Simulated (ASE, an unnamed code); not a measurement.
## AlN(110) slab (350 atoms): from LDA to hybrid functionals

Wanted: a ladder of functionals for AlN(110) slab (350 atoms) at one geometry.

Program: the unnamed code. Level of theory: Kohn-Sham DFT, PBE, PAW (set soft_2), plane waves. Results are calculated unless marked as measured.

## 1. The starting structure

The cell holds 350 atoms: 175 Al and 175 N. Cell: a = 21.680 Å, b = 21.900 Å, c = 16.194 Å, α = 90.0°, β = 90.0°, γ = 90.0°. It derives from AlN (zinc-blende). Zinc-blende AlN (a = 4.38 Å), (110) slab of 5 repeat layers, 7 x 5 surface cells, 10 Å of vacuum; atoms within 2.32 Å of the bottom held; not relaxed, displaced by a Gaussian of 0.02 Å. Vacuum lies along c.

What the set-up can't give: Beside vacuum, support functions can miss their usual error bounds without a warning. The main run has no spin polarisation, so any moments at edges, vacancies or dangling bonds can't form in it. Only the Γ point is sampled, in a cell whose shortest periodic width is 22 Å.

## 2. Plane-wave single point

This run is the reference for what follows, at a cutoff of 420 eV.

input.yaml reads:

```yaml
crystal:
  lattice:
    - [21.67989, 0.0, 0.0]
    - [0.0, 21.9, 0.0]
    - [0.0, 0.0, 16.19426]
  atoms:
    - { symbol: Al, position: [7.0e-05, 0.00129, 0.30818] }
    - { symbol: "N", position: [0.92751, 0.15162, 0.30949] }
    - { symbol: Al, position: [0.92981, 0.10031, 0.40389] }
    - { symbol: "N", position: [0.00088, 0.04987, 0.40406] }
    - { symbol: Al, position: [0.00073, 0.99917, 0.49799] }
    - { symbol: "N", position: [0.92865, 0.14957, 0.49959] }
    - { symbol: Al, position: [0.92827, 0.099, 0.59575] }
    - { symbol: "N", position: [0.00049, 0.05113, 0.59542] }
    - { symbol: Al, position: [0.99879, 0.99897, 0.69268] }
    - { symbol: "N", position: [0.92837, 0.15066, 0.69104] }
    - { symbol: Al, position: [0.14246, 0.00114, 0.30704] }
    - { symbol: "N", position: [0.07122, 0.14877, 0.30924] }
    - { symbol: Al, position: [0.07164, 0.09998, 0.4022] }
    - { symbol: "N", position: [0.14279, 0.05078, 0.40502] }
    - { symbol: Al, position: [0.14276, 0.00167, 0.50078] }
    - { symbol: "N", position: [0.07176, 0.1509, 0.50014] }
    - { symbol: Al, position: [0.06911, 0.10105, 0.59569] }
    - { symbol: "N", position: [0.14233, 0.05002, 0.59699] }
    - { symbol: Al, position: [0.14219, 0.99981, 0.69348] }
    - { symbol: "N", position: [0.0729, 0.15077, 0.69131] }
    - { symbol: Al, position: [0.00014, 0.20127, 0.30843] }
    - { symbol: "N", position: [0.9304, 0.35077, 0.30583] }
    - { symbol: Al, position: [0.92918, 0.30044, 0.40333] }
    - { symbol: "N", position: [0.9992, 0.2496, 0.40371] }
    - { symbol: Al, position: [0.00099, 0.20119, 0.50239] }
    - { symbol: "N", position: [0.92907, 0.35156, 0.49863] }
    - { symbol: Al, position: [0.93016, 0.30094, 0.59308] }
    - { symbol: "N", position: [0.00084, 0.25017, 0.59565] }
    - { symbol: Al, position: [0.00191, 0.19951, 0.69248] }
    - { symbol: "N", position: [0.93082, 0.35031, 0.68985] }
    - { symbol: Al, position: [0.28577, 0.99965, 0.30914] }
    - { symbol: "N", position: [0.21344, 0.15106, 0.30921] }
    [... 312 atom lines left out ...]
    - { symbol: Al, position: [0.85754, 0.79965, 0.50037] }
    - { symbol: "N", position: [0.78617, 0.95067, 0.50071] }
    - { symbol: Al, position: [0.78718, 0.89973, 0.59775] }
    - { symbol: "N", position: [0.85798, 0.85012, 0.59645] }
    - { symbol: Al, position: [0.85773, 0.79999, 0.69197] }
    - { symbol: "N", position: [0.78639, 0.94924, 0.69163] }
kpoints:
  mp_grid: { grid: [1, 1, 1] }
hamiltonian:
  xc: pbe
scf:
  occupations: { method: fixed }
output:
  forces: true
  populations: true
  dos:
    method: { smearing: { sigma: 0.08 } }
    de: 0.1
    projected: { site_lists: { Al: [Al], "N": ["N"] } }
  eigenvalues: true
  write_density: true
  write_potential: true
  volumetric_format: npy
```

Run with:

```
$ dft run input.yaml --threads 32 --pin off --max-ram 143360MiB --backend cuda --events-out ev --progress --plain --runs-dir out
```

Numbers of over 12 decimals in the logs are rounded to 6 here.

The program printed:

```text
Engine: dft, aarch64-unknown-linux-gnu
Pseudopotentials: kind: paw
Pseudopotential: Al, paw, valence charge 3, recommended cutoff 420 eV (normal), Al.paw
Pseudopotential: N, paw, valence charge 5, recommended cutoff 420 eV (normal), N.paw
[... 5 lines on functional and potentials left out ...]
device memory: the entry about to start is reckoned to put 21.4 GiB on a device that reports 182.5 GiB free
GPU FFT provider: cuFFT
GPU libraries: cuBLAS 13.8.1, cuFFT 12.4.0, cuSOLVER 12.3.2
GPU matrix products: emulated (plane waves: as basis.precision tells), large ones in fixed point in workspaces of 1.00 GiB
Crystal: 350 atoms, lattice volume = 7688.866 Å³
Basis set: ecut = 420 eV, 150303 PW (Γ), exchange–correlation on 300×300×240 points (8 copies of the dense FFT grid, shifted against one another)
Bands: 1050, of which v1, the nominal top of the filled ones, is band 700 counted from 1 (699 counted from 0)
Symmetry: 1 space group operations
Space group: P1 (ITA 1), of the structure as read, at distance tolerance 2.0e-4 Å
k-points: 1
[... 5 lines on functional and potentials left out ...]
Initial density: superposition of atomic densities (neutral atoms: chi_scale 0, normalization atom), corrected by the library's trained network
Initial wavefunctions: pseudopotential atomic-orbital guess
GPU buffer pool allocated for 2700000 grid points (all kernels)
GPU transforms: local potential and band sums: pruned to the plane-wave sphere, on 150×150×120
Functional: x = pbe(κ = 0.804, μ = 0.219515), c = pbe(β = 0.066725)
SCF iter   1: F=—  HF=-161567.365652 eV  |F-HF|=—  |Δ(HF+E_count)|=         —  Δρ=2.91e-3  dr2=5.77e-1  ethr=1.77e-3  ⟨swp⟩=6.0  Hψ=4421  notcnv=0  defer=345
preconditioner: auto → Resta (q_TF=auto, 2.054 Å⁻¹)  ε∞=3.0  [insulator: Δε(μ)=1.087 eV  Ē_g=11.169 eV  n_scr=1126 (ndim 8)  ℏωp=15.8 eV  f_vac=0.403  ε∞_Penn≈3.0  vacuum switching on, ρ_ref=9.0e-3 e/Å³]
SCF iter   2: F=—  HF=-161567.338905 eV  |F-HF|=—  |Δ(HF+E_count)|=   2.67e-2  Δρ=1.42e-3  dr2=9.51e-2  ethr=4.12e-5  ⟨swp⟩=4.0  Hψ=1912  notcnv=0  defer=348
SCF iter   3: F=—  HF=-161567.357965 eV  |F-HF|=—  |Δ(HF+E_count)|=   1.91e-2  Δρ=6.25e-4  dr2=3.33e-2  ethr=6.80e-6  ⟨swp⟩=3.0  Hψ=1287  notcnv=0  defer=348
SCF iter   4: F=—  HF=-161567.356414 eV  |F-HF|=—  |Δ(HF+E_count)|=   1.55e-3  Δρ=1.77e-4  dr2=3.02e-3  ethr=2.38e-6  ⟨swp⟩=2.0  Hψ=1274  notcnv=0  defer=348
SCF iter   5: F=—  HF=-161567.359959 eV  |F-HF|=—  |Δ(HF+E_count)|=   3.55e-3  Δρ=1.01e-4  dr2=9.34e-4  ethr=2.16e-7  ⟨swp⟩=2.0  Hψ=1367  notcnv=0  defer=348
SCF iter   6: F=—  HF=-161567.360034 eV  |F-HF|=—  |Δ(HF+E_count)|=   7.45e-5  Δρ=3.31e-5  dr2=7.21e-5  ethr=6.67e-8  ⟨swp⟩=2.0  Hψ=1370  notcnv=0  defer=347
SCF iter   7: F=—  HF=-161567.359895 eV  |F-HF|=—  |Δ(HF+E_count)|=   1.38e-4  Δρ=2.15e-5  dr2=4.31e-5  ethr=5.15e-9  ⟨swp⟩=2.0  Hψ=1750  notcnv=0  defer=347
SCF iter   8: F=—  HF=-161567.359895 eV  |F-HF|=—  |Δ(HF+E_count)|=   5.85e-7  Δρ=4.40e-6  dr2=1.43e-6  ethr=3.08e-9  ⟨swp⟩=2.0  Hψ=1298  notcnv=0  defer=347
SCF iter   9: F=—  HF=-161567.359896 eV  |F-HF|=—  |Δ(HF+E_count)|=   1.01e-6  Δρ=2.27e-6  dr2=3.83e-7  ethr=1.02e-10  ⟨swp⟩=2.0  Hψ=1367  notcnv=0  defer=347
SCF iter  10: F=-161567.359896 eV  HF=-161567.359896 eV  |F-HF|=8.91e-9  |Δ(HF+E_count)|=   2.78e-7  Δρ=1.01e-6  dr2=8.25e-8  ethr=7.14e-12  ⟨swp⟩=34.0  Hψ=12696  notcnv=0
SCF 1 converged in 10 iterations: F = -161567.359896 eV  dr2 = 8.25e-8
  greatest PAW one-centre occupation: 0.793 electrons in one spin orbital (limit 2), on the N atom at site 149 (counted from 0), in its partial waves of l = 0
WARN: The output density's exchange-correlation potential varies sharply where the density is thin. Do not read a vacuum level from v_tot or v_xc, or from such a field of the output density. On a cell that repeats whose density bears no net charge and no dipole along the vacuum's axis use v_es (v_loc + v_h of the components); [...]
SCF converged after 10 iterations
Free energy (F): -161567.359896 eV
Harris-Foulkes:  -161567.359896 eV  (|F-HF|=8.91e-9)
Internal energy: -161567.359896 eV  (E = F + TS)
E sigma→0 (E₀):  -161567.359896 eV
Fermi energy:    1.286691 eV
--- Per-component energies (eV) ---
  E_band       = -5927.873289
  E_kinetic    = 27298.286175
  E_local      = -315988.937902  (includes V_loc(G=0)·N_el)
  E_nonlocal   = 9697.278633
  E_hartree    = 147827.298668
  E_xc         = -17593.377691
  E_vxc        = -18585.987612  (∫ρ·V_xc dr)
  E_paw        = -104087.325810  (= ΣΔE_a)
  E_vpaw       = -4003.118978  (= ΣTr[D̂ρ^β])
  E_aug_tail   = 0.016740  (compensation charges beyond the density's cutoff)
  E_ewald      = 91279.401290
  E_smearing   = -0.000000  (= −TS)
  E_closure    = 0.000000  (closes the sum)
  Σ components = -161567.359896   (vs F -161567.359896, Δ=0.00e0)
--- Forces (eV/Å), atoms counted from 1 ---
[... 350 lines of forces left out ...]
  max |Σ_I F_I| component: 6.85e-4 eV/Å
--- Band table (eV) ---
[... left out ...]
--- Löwdin populations: 350 sites ---
  site symbol       q [e]
[... 350 lines, one an atom, left out ...]
  spilling = 0.009252 (of n_electrons = 1400.000000)
```

Elapsed: 6.3 s, on 1 × NVIDIA GB200 with 32 threads of Arm Neoverse V2, shared host; peak memory 2.9 GiB.

That memory is the host's; the program planned up to 21.4 GiB on the GPU. Forces of this run were stored rounded, and per-atom blocks of the log weren't kept.

The program notes that the exchange-correlation potential is rough where the density is thin.

Numbers from this run:

| Quantity | Value |
| --- | --- |
| free energy | -161567.3599 eV |
| free energy per atom | -461.6210 eV/atom |
| SCF cycles | 10 |
| r.m.s. force component | 1.053 eV/Å |
| longest force | 3.51 eV/Å |
| Fermi energy | 1.287 eV |
| gap (highest filled to lowest empty level) | 1.018 eV |
| spilling of the projection | 0.009252 |

The r.m.s. force component of 1.1 eV/Å sets the scale for the differences below.

## 3. Functional HSE06

HSE06 mixes in a quarter of exact exchange at short range, which counters self-interaction, at a higher cost.

This step: Kohn-Sham DFT, HSE06, PAW (set soft_2), plane waves (unnamed code).

input.yaml: that of step 2 with these lines changed.

```diff
@@ -10,3 +10,3 @@
 hamiltonian:
-  xc: pbe
+  xc: hse06
 scf:
@@ -21,4 +21 @@
   eigenvalues: true
-  write_density: true
-  write_potential: true
-  volumetric_format: npy
```

The program printed:

```text
[...]
davidson cushion auto → on  (no smearing: the cushion is to keep the highest requested band from converging to the state above it; pin scf.eigensolver.cushion to override)
[...]
GPU FFT provider: cuFFT
GPU libraries: cuBLAS 13.8.1, cuFFT 12.4.0, cuSOLVER 12.3.2
[...]
Crystal: 350 atoms, lattice volume = 7688.866 Å³
Basis set: ecut = 420 eV, 150303 PW (Γ), exchange–correlation on 300×300×240 points (8 copies of the dense FFT grid, shifted against one another)
Bands: 1050, of which v1, the nominal top of the filled ones, is band 700 counted from 1 (699 counted from 0)
Symmetry: 1 space group operations
[...]
k-points: 1
[...]
GPU buffer pool allocated for 2700000 grid points (all kernels)
[...]
SCF iter   1: F=—  HF=-161566.631846 eV  |F-HF|=—  |Δ(HF+E_count)|=         —  Δρ=2.97e-3  dr2=6.37e-1  ethr=1.77e-3  ⟨swp⟩=13.0  Hψ=8123  notcnv=0  reapply=1
[...]
SCF iter   6: F=—  HF=-161566.726614 eV  |F-HF|=—  |Δ(HF+E_count)|=   5.21e-4  Δρ=5.98e-5  dr2=3.48e-4  ethr=8.22e-8  ⟨swp⟩=8.0  Hψ=3346  notcnv=0
SCF iter   7: F=-161566.726786 eV  HF=-161566.726752 eV  |F-HF|=3.34e-5  |Δ(HF+E_count)|=   1.39e-4  Δρ=2.87e-5  dr2=5.68e-5  ethr=2.49e-8  ⟨swp⟩=8.0  Hψ=3214  notcnv=0
SCF 1 stopped early in 7 iterations: F = -161566.726786 eV  dr2 = 5.68e-5
[...]
GPU FFT provider: cuFFT
GPU libraries: cuBLAS 13.8.1, cuFFT 12.4.0, cuSOLVER 12.3.2
[...]
GPU buffer pool allocated for 2700000 grid points (all kernels)
[...]
Exchange kernel: α = 0.2500, screened, ω = 0.2079 Å⁻¹, Wigner–Seitz truncation, v(0) = 1042.8212 eV·Å³, q-mesh 1×1×1, nearest image of the exchange supercell L = 16.19 Å, pair-density grid 108×108×80, without the augmentation charges, whose exchange is taken in its separable form (sized by the pseudopotential files, [...]
Frozen-core exchange: fock
SCF iter   1: F=—  HF=-161627.278198 eV  |F-HF|=—  |Δ(HF+E_count)|=         —  Δρ=4.93e-3  dr2=2.69e0  ethr=4.06e-8  ⟨swp⟩=17.0  Hψ=11109  notcnv=0  reapply=2
[...]
SCF iter   7: F=—  HF=-161627.051383 eV  |F-HF|=—  |Δ(HF+E_count)|=   9.14e-3  Δρ=1.12e-4  dr2=1.23e-3  ethr=4.06e-8  ⟨swp⟩=7.0  Hψ=4487  notcnv=0  defer=42
SCF iter   8: F=-161627.051097 eV  HF=-161627.051133 eV  |F-HF|=3.62e-5  |Δ(HF+E_count)|=   2.50e-4  Δρ=2.31e-5  dr2=9.90e-5  ethr=4.06e-8  ⟨swp⟩=5.0  Hψ=3013  notcnv=0
SCF 2 stopped early in 8 iterations: F = -161627.051097 eV  dr2 = 9.90e-5
  Residual-converged pass: ⟨swp⟩=4.0  Hψ=3288  notcnv=0  max |occ|·‖R‖ = 4.8e-6 eV (tolerance 6.7e-6 eV)  dr2=9.95e-5  dr2_onsite=2.54e-6  max |Δocc| = 0.0e0
[...]
hybrid outer 1: dexx = +7.367e-1 eV, tail = 4.63e-4 eV
GPU FFT provider: cuFFT
GPU libraries: cuBLAS 13.8.1, cuFFT 12.4.0, cuSOLVER 12.3.2
[...]
GPU buffer pool allocated for 2700000 grid points (all kernels)
[...]
Frozen-core exchange: fock
SCF iter   1: F=—  HF=-161627.048019 eV  |F-HF|=—  |Δ(HF+E_count)|=         —  Δρ=3.02e-5  dr2=9.79e-5  ethr=1.65e-7  ⟨swp⟩=9.0  Hψ=2600  notcnv=0
[...]
SCF iter   5: F=—  HF=-161627.048008 eV  |F-HF|=—  |Δ(HF+E_count)|=   3.89e-7  Δρ=1.60e-6  dr2=3.00e-7  ethr=1.29e-10  ⟨swp⟩=4.0  Hψ=2404  notcnv=0
SCF iter   6: F=-161627.048007 eV  HF=-161627.048007 eV  |F-HF|=1.37e-8  |Δ(HF+E_count)|=   5.44e-8  Δρ=4.14e-7  dr2=4.62e-8  ethr=1.88e-11  ⟨swp⟩=4.0  Hψ=2889  notcnv=0
SCF 3 converged in 6 iterations: F = -161627.048007 eV  dr2 = 4.62e-8
[...]
hybrid outer 2: dexx = +8.004e-6 eV, tail = 1.20e-7 eV, Δε = 2.22e-3 eV (about 4.42e-5 eV left of the loop's levels), ΔF = 3.82e-3 eV/Å (tail 3.62e-4)
hybrid SCF converged: 2 outer / 14 inner (+7 warm-up), last move |dexx| = 8.00e-6 eV, tail = 1.20e-7 eV
Stability not checked: this state was not tested for a lower state beside it, because the functional holds exact exchange (a hybrid, or Hartree-Fock), whose exchange loop this test does not read (fock_operator; see scf.lower_state_search)
Free energy (F): -161627.048008 eV
Frozen-core exchange: fock
[...]
Internal energy: -161627.048008 eV  (E = F + TS)
E sigma→0 (E₀):  -161627.048008 eV
Fermi energy:    0.553582 eV
[...]
Σ components = -161627.048008   (vs F -161627.048008, Δ=5.82e-11)
--- Forces (eV/Å), atoms counted from 1 ---
[... 350 lines of forces left out ...]
  max |Σ_I F_I| component: 1.49e-3 eV/Å
--- Band table (eV) ---
[... left out ...]
--- Löwdin populations: 350 sites ---
  site symbol       q [e]
[... 350 lines, one an atom, left out ...]
  spilling = 0.010031 (of n_electrons = 1400.000000)
```

It took 61 s on 1 × NVIDIA GB200 with 32 threads; peak memory 9.6 GiB.

That memory is the host's; the program planned up to 31.1 GiB on the GPU.

Forces differ from the reference by 184 meV/Å r.m.s., 17 % of their size; the gap by +1.1 eV. It took 61 s and 21 cycles; the reference's time can't be set against it, since the two runs asked for unlike analyses.

Read from the output:

```
free energy                                      : -161627.0480 eV
free energy per atom                             : -461.7916 eV/atom
SCF cycles                                       : 21
r.m.s. force component                           : 1.212 eV/Å
longest force                                    : 4.169 eV/Å
Fermi energy                                     : 0.5536 eV
gap (highest filled to lowest empty level) : 2.072 eV
spilling of the projection                       : 0.01003
```

Length of the force by element and coordination:

| element | coordination | atoms | mean length of the force (eV/Å) | spread | least | most |
| --- | --- | --- | --- | --- | --- | --- |
| Al | all | 175 | 2.08 | 1.29 | 0.255 | 4.17 |
| Al | 3 | 70 | 3.59 | 0.256 | 3.02 | 4.17 |
| Al | 4 | 105 | 1.07 | 0.447 | 0.255 | 2.34 |
| N | all | 175 | 1.50 | 0.754 | 0.269 | 3.05 |
| N | 3 | 70 | 2.29 | 0.381 | 1.55 | 3.05 |
| N | 4 | 105 | 0.968 | 0.387 | 0.269 | 1.96 |

Löwdin charges by element and coordination (they lack the spilled electrons, 0.040 e an atom on average):

| element | coordination | atoms | mean charge (e) | spread | least | most |
| --- | --- | --- | --- | --- | --- | --- |
| Al | all | 175 | 1.12 | 0.0254 | 1.09 | 1.17 |
| Al | 3 | 70 | 1.15 | 0.0084 | 1.13 | 1.17 |
| Al | 4 | 105 | 1.10 | 0.011 | 1.09 | 1.13 |
| N | all | 175 | -1.04 | 0.016 | -1.07 | -1.00 |
| N | 3 | 70 | -1.02 | 0.0082 | -1.04 | -1.00 |
| N | 4 | 105 | -1.05 | 0.007 | -1.07 | -1.04 |

States in the cell by windows of 1 eV, zero at the Fermi level; some projections on atomic orbitals stand beside the total:

```csv
from (eV),to (eV),total,N p,Al p,Al s,N s
-18,-17,0.4,0.0,0.0,0.1,0.2
-17,-16,39.2,0.3,9.7,8.5,20.6
-16,-15,98.0,0.8,26.1,10.6,60.0
-15,-14,127.7,1.0,30.2,8.9,87.1
-14,-13,84.8,0.8,19.7,3.6,60.2
-13,-7,0.0,0.0,0.0,0.0,0.0
-7,-6,43.7,26.5,9.3,6.8,0.9
-6,-5,172.2,113.4,24.1,28.0,5.8
-5,-4,98.3,65.1,14.4,12.8,5.3
-4,-3,149.7,108.4,23.2,12.1,4.6
-3,-2,226.8,178.5,36.1,7.8,2.0
-2,-1,198.8,167.3,24.0,3.0,1.5
-1,0,153.4,137.7,9.1,0.6,2.2
0,1,6.9,6.4,0.2,0.0,0.1
1,2,0.0,0.0,0.0,0.0,0.0
2,3,24.1,5.5,10.6,5.2,2.0
3,4,102.5,17.1,58.9,20.0,3.6
4,5,27.6,2.0,15.6,3.7,1.8
```

The curve was stored every 0.100 eV, coarse against its broadening of 0.08 eV, so these counts are rough.

With fixed occupations the program's Fermi level is the highest filled level; weight inside the gap is the broadening of levels at its edges.

Not all projections were asked for or kept, so they needn't add up to the total.

The levels nearest the highest filled one (over half full), pooled over k-points and spins:

| level less the highest filled one (eV) | occupation |
| --- | --- |
| -0.0777 | 2 |
| -0.064 | 2 |
| -0.0428 | 2 |
| -0.0386 | 2 |
| -0.0312 | 2 |
| 0 | 2 |
| 2.07 | 0 |
| 2.50 | 0 |
| 2.52 | 0 |
| 2.60 | 0 |
| 2.66 | 0 |
| 2.73 | 0 |

## 4. Functional r2SCAN (500 eV)

The meta-GGA r2SCAN uses the kinetic energy density as well as the density and its gradient. Besides, the cutoff goes from 420 to 500 eV.

This step: Kohn-Sham DFT, r2SCAN, PAW (set soft_2), plane waves (unnamed code).

input.yaml: that of step 3 with these lines changed.

```diff
@@ -10,3 +10,3 @@
 hamiltonian:
-  xc: hse06
+  xc: r2scan
 scf:
```

The program printed:

```text
[...]
GPU FFT provider: cuFFT
GPU libraries: cuBLAS 13.8.1, cuFFT 12.4.0, cuSOLVER 12.3.2
[...]
Crystal: 350 atoms, lattice volume = 7688.866 Å³
Basis set: ecut = 500 eV, 195303 PW (Γ), exchange–correlation on 640×640×480 points (64 copies of the dense FFT grid, shifted against one another)
Bands: 1050, of which v1, the nominal top of the filled ones, is band 700 counted from 1 (699 counted from 0)
Symmetry: 1 space group operations
[...]
k-points: 1
[...]
GPU buffer pool allocated for 3072000 grid points (all kernels)
[...]
SCF iter   1: F=—  HF=-162276.472594 eV  |F-HF|=—  |Δ(HF+E_count)|=         —  Δρ=6.67e-3  dr2=5.56e0  dr2_τ=2.37e1  ethr=1.77e-3  ⟨swp⟩=6.0  Hψ=4399  notcnv=0  defer=344
[...]
SCF iter  10: F=—  HF=-162286.755404 eV  |F-HF|=—  |Δ(HF+E_count)|=   8.15e-7  Δρ=1.71e-6  dr2=2.29e-7  dr2_τ=3.36e-8  ethr=6.44e-11  ⟨swp⟩=2.0  Hψ=1406  notcnv=0  defer=345
SCF iter  11: F=-162286.755404 eV  HF=-162286.755404 eV  |F-HF|=1.05e-8  |Δ(HF+E_count)|=   9.97e-8  Δρ=5.75e-7  dr2=2.90e-8  dr2_τ=4.42e-9  ethr=7.14e-12  ⟨swp⟩=31.0  Hψ=9544  notcnv=0
SCF 1 converged in 11 iterations: F = -162286.755404 eV  dr2 = 2.90e-8
[...]
SCF converged after 11 iterations
Free energy (F): -162286.755404 eV
[...]
Internal energy: -162286.755404 eV  (E = F + TS)
E sigma→0 (E₀):  -162286.755404 eV
Fermi energy:    1.110099 eV
[...]
Σ components = -162286.755404   (vs F -162286.755404, Δ=0.00e0)
--- Forces (eV/Å), atoms counted from 1 ---
[... 350 lines of forces left out ...]
  max |Σ_I F_I| component: 1.47e-4 eV/Å
--- Band table (eV) ---
[... left out ...]
--- Löwdin populations: 350 sites ---
  site symbol       q [e]
[... 350 lines, one an atom, left out ...]
  spilling = 0.009988 (of n_electrons = 1400.000000)
```

The job ended after 8.3 s (1 × NVIDIA GB200 with 32 threads; peak memory 3.4 GiB; 27 s of CPU time).

That memory is the host's; the program planned up to 27.4 GiB on the GPU.

Forces differ from the reference by 133 meV/Å r.m.s., 13 % of their size; the gap by +0.38 eV.

[end of part 1 of 3]

[Logs are printed without paths, hosts, clocks, repeated set-up lines and the standing remarks that a program may print on its own settings, such as how far it seeks lower states.]

[Hosts, paths, dates, database ids (printed as entryN), source tags and the programs' standing remarks are cut or masked in the printed files.]
